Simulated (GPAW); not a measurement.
Records of electronic-structure calculations.

**Cl/Pd(110): simulated STM images**

The cell holds 6 atoms: 5 Pd and 1 Cl. Its edges and angles: a = 3.890 Å, b = 2.751 Å, c = 21.120 Å, α = 90.0°, β = 90.0°, γ = 90.0°. Vacuum lies along c.

```xyz
6
Lattice="3.8900 0.0000 0.0000 0.0000 2.7506 0.0000 0.0000 0.0000 21.1201" Properties=species:S:1:pos:R:3
Pd    0.0000    0.0000    7.0000
Pd    1.9450    1.3753    8.3753
Pd    0.0000    0.0000    9.7507
Pd    1.9450    1.3753   11.2014
Pd    0.0000    0.0000   12.6639
Cl    1.9450    0.0000   14.1696
```

```
method                              : GPAW, PAW setups; slab in vacuum (and 1 further level or step)
program                             : GPAW 26.7.0
settings of one run                 : mode pw, cutoff 400 eV, PBE, k mesh (8, 11), fermi-dirac smearing, smearing width 0.1 eV, nbands 160, dipole on, probe 4.8 Å, height 3.5 Å, STM (-0.5, 0.5) V
cost                                : 3 runs, 38 min in all on 1 thread of Intel Xeon Platinum 8375C at 2.90GHz (Ice Lake), shared host (the runs of this entry)
notes                               : The images are of Tersoff-Hamann type: an s-wave tip, no tip-sample forces, heights closer than in a microscope. The in-plane lattice was kept as typed, which isn’t the functional’s own and leaves some strain; spin-orbit coupling and temperature are left out.
work function, upper and lower face : 5.770 and 4.887 eV
dipole along the normal             : -0.0522 e Å
corrugation at -0.5 V               : 0.375 Å
corrugation at 0.5 V                : 0.356 Å
```

The tip height varies by 0.36 to 0.37 Å over the cell, much the same at every bias tried. Negative sample bias images filled states, positive bias empty ones. The two faces differ by 0.88 eV, the step that the slab's dipole makes (e p/(ε0 A) gives 0.88 eV), so the dipole layer is needed.

[Logs are printed without paths, hosts, clocks, repeated set-up lines and the standing remarks that a program may print on its own settings, such as how far it seeks lower states.]

[Hosts, paths, dates, database ids (printed as entryN), source tags and the programs' standing remarks are cut or masked in the printed files.]
